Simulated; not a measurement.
```xyz
7
Lattice="2.864 0.000 0.000 0.000 2.864 0.000 0.000 0.000 30.150" Properties=species:S:1:pos:R:3 subject="Work function of Al(100): what the settings cost and change" method="plane-wave DFT, PBE, built-in PAW (and 7 further levels or steps)" program="unnamed code" settings_of_one_run="metal Al, face 100, setting PBE, built-in PAW (420 eV)" cost="10 runs, 4.7 min in all on 2 threads of AMD EPYC 7R43, shared host (the runs of this entry)" notes="The program’s warnings: xc potential rough in thin density. The ladder’s slabs use the tabulated experimental lattice constant (two decimals; a low-temperature value for the alkali metals)." work_function_pbe_dft_paw_420_ev="4.245 eV" work_function_lda_dft_paw_420_ev="4.389 eV" work_function_rpbe_dft_paw_420_ev="4.183 eV" work_function_r2scan_dft_paw_500_ev="4.335 eV" work_function_lda_norm_conserving_599_ev="4.394 eV" work_function_pbe_all_layers_relaxed="4.243 eV"
Al    0.000    0.000    9.000
Al    1.432    1.432   11.025
Al    0.000    0.000   13.050
Al    1.432    1.432   15.075
Al    0.000    0.000   17.100
Al    1.432    1.432   19.125
Al    0.000    0.000   21.150
```

[Logs are printed without paths, hosts, clocks, repeated set-up lines and the standing remarks that a program may print on its own settings, such as how far it seeks lower states.]

[Hosts, paths, dates, database ids (printed as entryN), source tags and the programs' standing remarks are cut or masked in the printed files.]

[Maps of the electrostatic potential energy from the program leave out the sawtooth potential of an applied field or a dipole correction, so their vacuum need not be flat; planar profiles and work functions include it.]
